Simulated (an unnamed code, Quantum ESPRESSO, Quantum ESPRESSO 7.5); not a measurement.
**The work function of W(100), 5 layers, one monolayer of N on hollow sites, level by level**

How much energy does it take to lift an electron out of W(100), 5 layers, one monolayer of N on hollow sites, and how far do the settings matter?

Main program and level: Quantum ESPRESSO 7.5; plane-wave DFT, PBE, GBRV ultrasoft pseudopotentials (geometry and cross-check by the unnamed code with PAW datasets; geometry under PBE).

## (1) Starting point

The cell holds 6 atoms: 5 W and 1 N. Its edges and angles: a = 3.160 Å, b = 3.160 Å, c = 25.320 Å, α = 90.0°, β = 90.0°, γ = 90.0°. It derives from W. Vacuum lies along c.

This run has no spin polarisation although its electron count is odd. A spin-polarised state was not tried and may lie lower.

## (2) Relaxation with the unnamed code

The geometry comes first, from a plane-wave PAW code, so that the later runs on this slab share one structure.

File input.yaml:

```yaml
crystal:
  lattice:
    - [3.16, 0.0, 0.0]
    - [0.0, 3.16, 0.0]
    - [0.0, 0.0, 25.32]
  atoms:
    - { symbol: W, position: [0.0, 0.0, 0.3278041074] }
    - { symbol: W, position: [0.5, 0.5, 0.3902053712] }
    - { symbol: W, position: [0.0, 0.0, 0.4526066351] }
    - { symbol: W, position: [0.5, 0.5, 0.5150078989] }
    - { symbol: W, position: [0.0, 0.0, 0.5774091627] }
    - { symbol: "N", position: [0.5, 0.5, 0.6053359708] }
kpoints:
  mp_grid: { grid: [8, 8, 1] }
hamiltonian:
  xc: pbe
scf:
  occupations: { method: fermi_dirac, width: 0.1 }
  convergence: { dr2_threshold: 1.0e-08 }
efield:
  axis: 3
  dipole_correction: true
  ramp_position: 0.97
  ramp_width: 0.04
relax:
  f_tol: 0.01
  constraints: [{ sites: [0, 1, 2] }]
output:
  write_potential: true
  write_density: true
  volumetric_format: npy
```

The run is started by

```
$ dft run input.yaml --threads 4 --pin off --max-ram 8192MiB --backend cpu --events-out ev --progress --plain --runs-dir out
```

Numbers of over 12 decimals in the logs are rounded to 6 here.

Output:

```text
Engine: dft, aarch64-unknown-linux-gnu
Pseudopotentials: kind: paw
Pseudopotential: W, paw, valence charge 14, recommended cutoff 420 eV (normal), W.paw
Pseudopotential: N, paw, valence charge 5, recommended cutoff 420 eV (normal), N.paw
Functional definition: PBE
  parameter kappa = 0.804
  parameter beta = 0.066725
  exchange = pbe_x(kappa = kappa, mu = beta*pi^2/3)
  correlation = pbe_c(beta = beta)
Crystal: 6 atoms, lattice volume = 252.835 Å³
Basis set: ecut = 420 eV, 4957 PW (Γ), exchange–correlation on 48×48×360 points (8 copies of the dense FFT grid, shifted against one another)
Bands: 45, of which v1, the nominal top of the filled ones, is band 38 counted from 1 (37 counted from 0)
Symmetry: 8 space group operations
Space group: P4mm (ITA 99), of the structure as read, at distance tolerance 6.3e-5 Å
k-points: 15 of 64
Non-local potential: W, projectors of the file, l = 0: 3, l = 1: 2, l = 2: 2, l = 3: 1
Non-local potential: N, projectors of the file, l = 0: 2, l = 1: 2, l = 2: 1
PAW form: soft (Blöchl's): semilocal exchange-correlation on the pseudo side does not see the compensation charge
PAW one-centre angular grid: W, 590 points (default); XC on 64 Gauss nodes
PAW one-centre angular grid: N, 110 points (default); XC on 64 Gauss nodes
Initial density: superposition of atomic densities (neutral atoms: chi_scale 0, normalization atom), corrected by the library's trained network
Initial wavefunctions: pseudopotential atomic-orbital guess
Functional: x = pbe(κ = 0.804, μ = 0.219515), c = pbe(β = 0.066725)
SCF iter   1: F=—  HF=-52304.338583 eV  |F-HF|=—  |Δ(HF+E_count)|=         —  Δρ=6.21e-3  dr2=3.69e-1  ethr=1.77e-3  p=-0.010 e·Å  D=-7.37e-3 V/Å  ΔV_dip=0.19 eV  dr2_dipole=9.46e-2  V_vac-E_F(+/−)=4.48/4.30 eV  ⟨swp⟩=8.7  Hψ=3313  notcnv=0
efield: sawtooth ramp at fractional position 0.9700 (set: `efield.ramp_position`, or a place that a band, a saddle search or an elastic batch's reference lends), width 0.0400; the density the first Hamiltonian is built on has a dipole p = -0.010 e·Å; the dipole correction subtracts the counter field D = -7.37e-3 V/Å, which shifts the + side's vacuum level by +0.19 eV against the − side's; the planar-averaged density in the ramp window peaks in size at 1.6e-5 e/Å³
preconditioner: auto → LDOS  [metal: Δε(μ)=0.035 eV  Ē_g=5.384 eV  σ=0.100 eV  W_gap=0.09  n_scr=52 (ndim 8)  ℏωp=13.8 eV  f_vac=0.590  D(μ)=3.68/eV (n_scr^D=12)  β→1.0]
SCF iter   2: F=—  HF=-52304.330699 eV  |F-HF|=—  |Δ(HF+E_count)|=   7.88e-3  Δρ=4.06e-3  dr2=2.02e-1  ethr=4.92e-4  p=-0.027 e·Å  D=-1.96e-2 V/Å  ΔV_dip=0.50 eV  dr2_dipole=2.01e-2  V_vac-E_F(+/−)=4.70/4.20 eV  ⟨swp⟩=2.4  Hψ=1108  notcnv=0
SCF iter   3: F=—  HF=-52304.315189 eV  |F-HF|=—  |Δ(HF+E_count)|=   1.55e-2  Δρ=8.21e-4  dr2=4.37e-3  ethr=2.69e-4  p=-0.021 e·Å  D=-1.51e-2 V/Å  ΔV_dip=0.38 eV  dr2_dipole=1.50e-4  V_vac-E_F(+/−)=4.60/4.22 eV  ⟨swp⟩=2.0  Hψ=957  notcnv=0
SCF iter   4: F=—  HF=-52304.315304 eV  |F-HF|=—  |Δ(HF+E_count)|=   1.16e-4  Δρ=2.99e-4  dr2=4.13e-4  ethr=5.82e-6  p=-0.021 e·Å  D=-1.52e-2 V/Å  ΔV_dip=0.38 eV  dr2_dipole=2.19e-5  V_vac-E_F(+/−)=4.59/4.21 eV  ⟨swp⟩=2.6  Hψ=1052  notcnv=0
SCF iter   5: F=—  HF=-52304.315366 eV  |F-HF|=—  |Δ(HF+E_count)|=   6.16e-5  Δρ=1.04e-4  dr2=6.15e-5  ethr=5.51e-7  p=-0.021 e·Å  D=-1.54e-2 V/Å  ΔV_dip=0.39 eV  dr2_dipole=1.09e-5  V_vac-E_F(+/−)=4.59/4.21 eV  ⟨swp⟩=2.3  Hψ=947  notcnv=0
SCF iter   6: F=—  HF=-52304.315398 eV  |F-HF|=—  |Δ(HF+E_count)|=   3.17e-5  Δρ=5.12e-5  dr2=1.40e-5  ethr=8.20e-8  p=-0.021 e·Å  D=-1.52e-2 V/Å  ΔV_dip=0.39 eV  dr2_dipole=7.93e-7  V_vac-E_F(+/−)=4.59/4.20 eV  ⟨swp⟩=2.3  Hψ=1049  notcnv=0
SCF iter   7: F=—  HF=-52304.315396 eV  |F-HF|=—  |Δ(HF+E_count)|=   1.68e-6  Δρ=1.66e-5  dr2=1.75e-6  ethr=1.87e-8  p=-0.021 e·Å  D=-1.52e-2 V/Å  ΔV_dip=0.39 eV  dr2_dipole=3.41e-8  V_vac-E_F(+/−)=4.59/4.20 eV  ⟨swp⟩=2.4  Hψ=939  notcnv=0
SCF iter   8: F=—  HF=-52304.315488 eV  |F-HF|=—  |Δ(HF+E_count)|=   9.17e-5  Δρ=4.47e-6  dr2=4.43e-8  ethr=2.33e-9  p=-0.021 e·Å  D=-1.52e-2 V/Å  ΔV_dip=0.39 eV  dr2_dipole=1.65e-9  V_vac-E_F(+/−)=4.59/4.20 eV  ⟨swp⟩=2.7  Hψ=976  notcnv=0
SCF iter   9: F=—  HF=-52304.315488 eV  |F-HF|=—  |Δ(HF+E_count)|=   1.21e-7  Δρ=1.67e-6  dr2=1.10e-8  ethr=1.33e-11  p=-0.021 e·Å  D=-1.52e-2 V/Å  ΔV_dip=0.38 eV  dr2_dipole=7.08e-10  V_vac-E_F(+/−)=4.59/4.20 eV  ⟨swp⟩=12.3  Hψ=5651  notcnv=0
SCF iter  10: F=-52304.315488 eV  HF=-52304.315488 eV  |F-HF|=1.31e-9  |Δ(HF+E_count)|=   2.41e-8  Δρ=4.07e-7  dr2=1.56e-9  ethr=1.33e-11  p=-0.021 e·Å  D=-1.52e-2 V/Å  ΔV_dip=0.38 eV  dr2_dipole=1.42e-11  V_vac-E_F(+/−)=4.59/4.20 eV  ⟨swp⟩=11.1  Hψ=4888  notcnv=0
SCF 1 converged in 10 iterations: F = -52304.315488 eV  dr2 = 1.56e-9
  greatest PAW one-centre occupation: 1.000 electrons in one spin orbital (limit 2), on the W atom at site 0 (counted from 0), in its partial waves of l = 0
relax step   1: F+E_penalty+E_count = -52304.31548793 eV  Δ(F+E_penalty+E_count) = +0.000e0 eV  max|allowed force component| = 2.357e0 eV/Å  Δτ_max = 0.0000 Å  (10 SCF iters, accepted)
Initial density: handed on by an earlier stage of this run
Initial wavefunctions: those handed on with the density
iter 1 solved again at ethr=2.37e-3 eV; its pass at ethr=3.10e-3 eV (dr2=1.77e0 eV) is discarded
SCF iter   1: F=—  HF=-52304.690805 eV  |F-HF|=—  |Δ(HF+E_count)|=         —  Δρ=1.22e-2  dr2=1.76e0  ethr=2.37e-3  p=-0.021 e·Å  D=-1.52e-2 V/Å  ΔV_dip=0.38 eV  dr2_dipole=7.14e-1  V_vac-E_F(+/−)=4.54/4.16 eV  ⟨swp⟩=1.1  Hψ=2800  notcnv=0
efield: sawtooth ramp at fractional position 0.9700 (set: `efield.ramp_position`, or a place that a band, a saddle search or an elastic batch's reference lends), width 0.0400; the density the first Hamiltonian is built on has a dipole p = -0.021 e·Å; the dipole correction subtracts the counter field D = -1.52e-2 V/Å, which shifts the + side's vacuum level by +0.38 eV against the − side's; the planar-averaged density in the ramp window peaks in size at 1.9e-6 e/Å³
preconditioner: auto → LDOS  [metal: Δε(μ)=0.025 eV  Ē_g=5.437 eV  σ=0.100 eV  W_gap=0.06  n_scr=52 (ndim 8)  ℏωp=13.8 eV  f_vac=0.585  D(μ)=4.58/eV (n_scr^D=14)  β→1.0]
SCF iter   2: F=—  HF=-52304.631788 eV  |F-HF|=—  |Δ(HF+E_count)|=   5.90e-2  Δρ=8.25e-3  dr2=3.57e-1  ethr=2.34e-3  p=0.013 e·Å  D=8.98e-3 V/Å  ΔV_dip=-0.23 eV  dr2_dipole=3.74e-2  V_vac-E_F(+/−)=3.99/4.22 eV  ⟨swp⟩=2.1  Hψ=1051  notcnv=0
[...]
SCF iter   6: F=—  HF=-52304.619755 eV  |F-HF|=—  |Δ(HF+E_count)|=   1.13e-5  Δρ=5.07e-5  dr2=3.30e-5  ethr=2.10e-7  p=0.040 e·Å  D=2.87e-2 V/Å  ΔV_dip=-0.73 eV  dr2_dipole=4.91e-6  V_vac-E_F(+/−)=3.47/4.20 eV  ⟨swp⟩=2.3  Hψ=948  notcnv=0
SCF iter   7: F=—  HF=-52304.619743 eV  |F-HF|=—  |Δ(HF+E_count)|=   1.25e-5  Δρ=1.90e-5  dr2=5.12e-6  ethr=4.40e-8  p=0.041 e·Å  D=2.91e-2 V/Å  ΔV_dip=-0.74 eV  dr2_dipole=1.51e-6  V_vac-E_F(+/−)=3.46/4.20 eV  ⟨swp⟩=2.1  Hψ=871  notcnv=0
SCF iter   8: F=—  HF=-52304.619828 eV  |F-HF|=—  |Δ(HF+E_count)|=   8.55e-5  Δρ=4.83e-6  dr2=1.32e-7  ethr=6.82e-9  p=0.041 e·Å  D=2.91e-2 V/Å  ΔV_dip=-0.74 eV  dr2_dipole=1.87e-8  V_vac-E_F(+/−)=3.46/4.19 eV  ⟨swp⟩=2.1  Hψ=931  notcnv=0
SCF iter   9: F=—  HF=-52304.619828 eV  |F-HF|=—  |Δ(HF+E_count)|=   3.84e-8  Δρ=1.79e-6  dr2=1.42e-8  ethr=1.75e-10  p=0.041 e·Å  D=2.91e-2 V/Å  ΔV_dip=-0.74 eV  dr2_dipole=2.47e-9  V_vac-E_F(+/−)=3.46/4.19 eV  ⟨swp⟩=3.0  Hψ=1425  notcnv=0
SCF iter  10: F=-52304.619828 eV  HF=-52304.619828 eV  |F-HF|=2.84e-9  |Δ(HF+E_count)|=   1.31e-8  Δρ=4.88e-7  dr2=1.32e-9  ethr=1.33e-11  p=0.041 e·Å  D=2.91e-2 V/Å  ΔV_dip=-0.74 eV  dr2_dipole=4.13e-10  V_vac-E_F(+/−)=3.46/4.19 eV  ⟨swp⟩=10.7  Hψ=4968  notcnv=0
SCF 3 converged in 10 iterations: F = -52304.619828 eV  dr2 = 1.32e-9
relax step   3: F+E_penalty+E_count = -52304.61982825 eV  Δ(F+E_penalty+E_count) = -2.860e-2 eV  max|allowed force component| = 8.313e-1 eV/Å  Δτ_max = 0.1248 Å  (10 SCF iters, accepted)
[...]
relax step   4: F+E_penalty+E_count = -52304.64517255 eV  Δ(F+E_penalty+E_count) = -2.534e-2 eV  max|allowed force component| = 7.656e-2 eV/Å  Δτ_max = 0.0655 Å  (9 SCF iters, accepted)
SCF iter   1: F=—  HF=-52304.645294 eV  |F-HF|=—  |Δ(HF+E_count)|=         —  Δρ=3.00e-4  dr2=1.46e-3  ethr=4.48e-6  p=0.037 e·Å  D=2.63e-2 V/Å  ΔV_dip=-0.67 eV  dr2_dipole=4.22e-4  V_vac-E_F(+/−)=3.53/4.20 eV  ⟨swp⟩=2.0  Hψ=1181  notcnv=0
efield: sawtooth ramp at fractional position 0.9700 (set: `efield.ramp_position`, or a place that a band, a saddle search or an elastic batch's reference lends), width 0.0400; the density the first Hamiltonian is built on has a dipole p = 0.037 e·Å; the dipole correction subtracts the counter field D = 2.63e-2 V/Å, which shifts the + side's vacuum level by -0.67 eV against the − side's; the planar-averaged density in the ramp window peaks in size at 1.6e-6 e/Å³
preconditioner: auto → LDOS  [metal: Δε(μ)=0.012 eV  Ē_g=5.455 eV  σ=0.100 eV  W_gap=0.03  n_scr=52 (ndim 8)  ℏωp=13.8 eV  f_vac=0.587  D(μ)=5.36/eV (n_scr^D=14)  β→1.0]
SCF iter   2: F=—  HF=-52304.645245 eV  |F-HF|=—  |Δ(HF+E_count)|=   4.88e-5  Δρ=1.14e-4  dr2=9.87e-5  ethr=1.95e-6  p=0.037 e·Å  D=2.62e-2 V/Å  ΔV_dip=-0.66 eV  dr2_dipole=1.13e-5  V_vac-E_F(+/−)=3.54/4.20 eV  ⟨swp⟩=1.7  Hψ=860  notcnv=0
SCF iter   3: F=—  HF=-52304.645234 eV  |F-HF|=—  |Δ(HF+E_count)|=   1.05e-5  Δρ=4.29e-5  dr2=2.39e-5  ethr=1.32e-7  p=0.037 e·Å  D=2.62e-2 V/Å  ΔV_dip=-0.66 eV  dr2_dipole=1.81e-6  V_vac-E_F(+/−)=3.54/4.20 eV  ⟨swp⟩=3.0  Hψ=1240  notcnv=0
SCF iter   4: F=—  HF=-52304.645227 eV  |F-HF|=—  |Δ(HF+E_count)|=   7.55e-6  Δρ=1.25e-5  dr2=1.37e-6  ethr=3.19e-8  p=0.036 e·Å  D=2.61e-2 V/Å  ΔV_dip=-0.66 eV  dr2_dipole=2.64e-8  V_vac-E_F(+/−)=3.54/4.20 eV  ⟨swp⟩=2.1  Hψ=931  notcnv=0
SCF iter   5: F=—  HF=-52304.645313 eV  |F-HF|=—  |Δ(HF+E_count)|=   8.65e-5  Δρ=7.07e-6  dr2=5.41e-7  ethr=1.82e-9  p=0.036 e·Å  D=2.61e-2 V/Å  ΔV_dip=-0.66 eV  dr2_dipole=3.67e-8  V_vac-E_F(+/−)=3.54/4.20 eV  ⟨swp⟩=2.5  Hψ=974  notcnv=0
SCF iter   6: F=—  HF=-52304.645313 eV  |F-HF|=—  |Δ(HF+E_count)|=   3.27e-8  Δρ=2.48e-6  dr2=2.88e-8  ethr=7.21e-10  p=0.036 e·Å  D=2.60e-2 V/Å  ΔV_dip=-0.66 eV  dr2_dipole=1.70e-9  V_vac-E_F(+/−)=3.54/4.20 eV  ⟨swp⟩=2.3  Hψ=902  notcnv=0
SCF iter   7: F=-52304.645313 eV  HF=-52304.645313 eV  |F-HF|=7.15e-9  |Δ(HF+E_count)|=   9.87e-9  Δρ=8.07e-7  dr2=2.34e-9  ethr=1.33e-11  p=0.036 e·Å  D=2.60e-2 V/Å  ΔV_dip=-0.66 eV  dr2_dipole=1.28e-10  V_vac-E_F(+/−)=3.54/4.20 eV  ⟨swp⟩=11.7  Hψ=5349  notcnv=0
SCF 5 converged in 7 iterations: F = -52304.645313 eV  dr2 = 2.34e-9
relax step   5: F+E_penalty+E_count = -52304.64531344 eV  Δ(F+E_penalty+E_count) = -1.409e-4 eV  max|allowed force component| = 4.046e-3 eV/Å  Δτ_max = 0.0038 Å  (7 SCF iters, accepted)
NSCF: frozen V_eff on 15 k-points
the band table was solved once a step of the walk had ended and its energy, with any forces and stress, was formed, with the checks that follow a solve (3208 applications of the Hamiltonian). They found nothing against the state; the energy, forces and stress were not computed again (output.eigenvalues in the input reference)
WARN: The output density's exchange-correlation potential varies sharply where the density is thin. Do not read a vacuum level from v_tot or v_xc, or from such a field of the output density. On a cell that repeats whose density bears no net charge and no dipole along the vacuum's axis use v_es (v_loc + v_h of the components); under efield.dipole_correction with no amplitude use v_es + v_field, which holds any externa [...]
SCF converged after 7 iterations
Free energy (F): -52304.645313 eV
Harris-Foulkes:  -52304.645313 eV  (|F-HF|=7.15e-9)
Internal energy: -52304.469859 eV  (E = F + TS)
E sigma→0 (E₀):  -52304.557586 eV
Entropy (-TS):   -0.175455 eV (-29.242 meV/atom)
Fermi energy:    4.962336 eV
Dipole field:    D = 0.026004 V/Å  (p = 0.036335 e·Å, saw-weighted, corrected)
Work function:   Φ+ = 3.5414 eV   Φ− = 4.1998 eV
Levels:          The Fermi level and band energies are counted from a zero that moves with the ramp; work functions are not
--- Per-component energies (eV) ---
  E_band       = -1667.802933
  E_kinetic    = 2366.981987
  E_local      = -99258.050992  (includes V_loc(G=0)·N_el)
  E_nonlocal   = 50.820565
  E_hartree    = 48537.573796
  E_xc         = -1387.412458
  E_vxc        = -1260.589862  (∫ρ·V_xc dr)
  E_paw        = -42939.187033  (= ΣΔE_a)
  E_vpaw       = -643.413749  (= ΣTr[D̂ρ^β])
  E_aug_tail   = -0.000219  (compensation charges beyond the density's cutoff)
  E_efield     = 0.000472  (sawtooth field / dipole correction)
  E_vefield    = 1.298047  (∫n·V_field dr)
  E_ewald      = 40324.804021
  E_smearing   = -0.175455  (= −TS)
  E_closure    = -0.000000  (closes the sum)
  Σ components = -52304.645313   (vs F -52304.645313, Δ=0.00e0)
--- Forces (eV/Å), atoms counted from 1 ---
  atom   1  W      0.00000000     0.00000000     1.34912220
  atom   2  W     -0.00000000    -0.00000000    -1.66604028
  atom   3  W      0.00000000     0.00000000     0.31631436
  atom   4  W      0.00000000     0.00000000     0.00179504
  atom   5  W     -0.00000000     0.00000000    -0.00404646
  atom   6  N      0.00000000    -0.00000000     0.00281430
  max |Σ_I F_I| component: 4.08e-5 eV/Å
--- Band table (eV; the first three rows and the last of 15) ---
  k-point 0: bands = [... 34 lower, 4.0365, 4.0400, 4.0948, 4.6759, 4.8259, 4.9521, 4.9521, 5.0930, ... 3 higher]
  k-point 1: bands = [... 34 lower, 3.6496, 4.1381, 4.3365, 4.7871, 4.8719, 5.0206, 5.4505, 5.5327, ... 3 higher]
  k-point 2: bands = [... 34 lower, 3.8300, 3.9549, 4.1522, 4.7375, 4.9844, 5.3847, 5.6972, 5.9725, ... 3 higher]
  k-point 14: bands = [... 34 lower, 4.1063, 4.1063, 5.8273, 6.7877, 6.9157, 7.0476, 7.0891, 7.0891, ... 3 higher]
--- Relaxed structure (5 steps of the walk, 5 accepted, 0 SCFs on fresh bases) ---
  F+E_penalty+E_count = -52304.64531344 eV   max|allowed force component| = 4.046e-3 eV/Å
  atoms:
    - { symbol: W, position: [0.0, 0.0, 0.327804] }
    - { symbol: W, position: [0.500000, 0.500000, 0.390205] }
    - { symbol: W, position: [0.0, 0.0, 0.452607] }
    - { symbol: W, position: [0.500000, 0.500000, 0.515182] }
    - { symbol: W, position: [1.1418850030459796e-17, 0, 0.584744] }
    - { symbol: N, position: [0.500000, 0.500000, 0.598483] }
```

The job ended after 22 s (4 threads of Arm Neoverse V1, shared host; peak memory 0.62 GiB).

Step by step:

```
step  energy less that of the first step (eV)  largest force component (eV/Å)
   1                                   0.0000                          2.3572
   2                                  -0.2757                          1.3532
   3                                  -0.3043                          0.8313
   4                                  -0.3297                          0.0766
   5                                  -0.3298                          0.0040
```

The atoms that moved most (Å):

| atom | dx | dy | dz | length |
| --- | --- | --- | --- | --- |
| W5 | 0.000 | 0.000 | 0.186 | 0.186 |
| N6 | 0.000 | 0.000 | -0.174 | 0.174 |

The relaxed structure:

```xyz
6
Lattice="3.1600 0.0000 0.0000 0.0000 3.1600 0.0000 0.0000 0.0000 25.3200" Properties=species:S:1:pos:R:3
W     0.0000    0.0000    8.3000
W     1.5800    1.5800    9.8800
W     0.0000    0.0000   11.4600
W     1.5800    1.5800   13.0444
W     0.0000    0.0000   14.8057
N     1.5800    1.5800   15.1536
```

The relaxation lowers the energy by 55 meV an atom. Held were the atoms numbered 1, 2 and 3; the forces quoted are those on the free ones.

Numbers from this step:

| Item | Value |
| --- | --- |
| free energy | -52304.6453 eV |
| energy at zero smearing | -52304.5576 eV |
| smearing term TS | 0.1755 eV |
| Fermi energy | 4.962 eV |
| symmetry operations | 8 |
| work function of the upper face | 3.541 eV |
| work function of the lower face | 4.200 eV |
| dipole along the normal | 0.03633 e·Å |

(Continued in part 2 of 6.)

[Logs are printed without paths, hosts, clocks, repeated set-up lines and the standing remarks that a program may print on its own settings, such as how far it seeks lower states.]

[Hosts, paths, dates, database ids (printed as entryN), source tags and the programs' standing remarks are cut or masked in the printed files.]

[Maps of the electrostatic potential energy from the unnamed code leave out the sawtooth potential of an applied field or a dipole correction, so their vacuum need not be flat; planar profiles and work functions include it.]
